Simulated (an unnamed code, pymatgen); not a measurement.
# Indexing a powder pattern

A single-phase powder gives the lines below with Cu Kα (mean) X-rays, λ = 1.54184 Å. Its formula is AgS3Br.

The pattern is calculated, not measured: kinematic powder X-ray diffraction, neutral independent atoms without anomalous dispersion, Lorentz-polarisation factor of an unpolarised beam without monochromator (pymatgen; isotropic B of 1.04 Å² (Ag), 0.89 Å² (Br) and 1.44 Å² (S)). Listed are lines of intensity 2 or more between 5° and 80°.

| 2θ (°) | I |
| --- | --- |
| 16.814 | 13.2 |
| 19.345 | 56.5 |
| 20.933 | 15.5 |
| 25.738 | 11.6 |
| 26.969 | 100.0 |
| 34.004 | 43.5 |
| 34.807 | 3.7 |
| 37.583 | 10.0 |
| 38.892 | 36.3 |
| 39.272 | 27.8 |
| 39.418 | 17.4 |
| 40.271 | 4.7 |
| 41.434 | 2.3 |
| 42.608 | 42.8 |
| 46.112 | 2.9 |
| 49.453 | 2.2 |
| 51.577 | 7.4 |
| 52.904 | 20.4 |
| 55.485 | 5.8 |
| 55.597 | 34.3 |
| 56.463 | 10.9 |
| 56.685 | 10.8 |
| 60.538 | 2.1 |
| 61.563 | 8.1 |
| 64.131 | 7.0 |
| 66.695 | 6.1 |
| 68.699 | 5.5 |
| 71.286 | 2.5 |
| 71.579 | 3.5 |
| 73.482 | 6.4 |
| 74.958 | 2.1 |
| 77.660 | 3.7 |
| 77.850 | 3.7 |

**Task.** Index the lines, give the cell and say what the absences tell of the space group.

A cell with orthorhombic axes accounts for every line: 1/d² = h²/a² + k²/b² + l²/c². Least squares over the listed lines gives 1/a² = 0.043649, 1/b² = 0.011875 and 1/c² = 0.035966 Å⁻².

| 2θ (°) | 1/d² obs | hkl | 1/d² calc |
| --- | --- | --- | --- |
| 16.814 | 0.03597 | 001 | 0.03597 |
| 19.345 | 0.04750 | 020 | 0.04750 |
| 20.933 | 0.05553 | 110 | 0.05552 |
| 25.738 | 0.08347 | 021 | 0.08347 |
| 26.969 | 0.09149 | 111 | 0.09149 |
| 34.004 | 0.14386 | 002 | 0.14386 |
| 34.807 | 0.15053 | 130 | 0.15053 |
| 37.583 | 0.17459 | 200 | 0.17460 |
| 38.892 | 0.18649 | 131 | 0.18649 |
| 39.272 | 0.19001 | 040 | 0.19000 |
| 39.418 | 0.19137 | 022 | 0.19137 |
| 40.271 | 0.19939 | 112 | 0.19939 |
| 41.434 | 0.21056 | 201 | 0.21056 |
| 42.608 | 0.22210 | 220 | 0.22210 |

(The table shows the first 14 lines; the rest index alike.) Cell: a = 4.7864 Å, b = 9.1765 Å, c = 5.2729 Å; volume 231.6 Å³. The axes may be named in another order, which changes the symbols below.

All indices obey h+k=2n, so the lattice is C-centred (C). The space group sets no further condition on zones or rows. Absences alone leave C222, Cmm2, C2mm, Cm2m and Cmmm; intensities must choose among them.

In the model, 2 formula units of AgS3Br fill the cell, 23.2 Å³ a site, density 4.07 g/cm³.

The structure behind the pattern is AgS₃Br in Cmmm (no. 65):

| site | atom | x | y | z |
| --- | --- | --- | --- | --- |
| 2a | Ag | 0 | 0 | 0 |
| 2c | Br | 1/2 | 0 | 1/2 |
| 4e | S | 3/4 | 1/4 | 0 |
| 2d | S | 0 | 0 | 1/2 |

A made-up structure: cell and coordinates come from a r2SCAN relaxation of a made-up starting structure.

Measured cost of the runs behind these results (AgS3Br), all on 4 threads of Arm Neoverse V1, shared host:

| program | run | level | atoms | k-mesh | cutoff | wall time |
| --- | --- | --- | --- | --- | --- | --- |
| pymatgen | X-ray powder pattern | – | – | – | – | 1.6 s |
| unnamed code | cell relaxation | r2SCAN | 5 | 6×6×6 | 500 eV | 89 s |

[A formula made up here can match a known compound.]
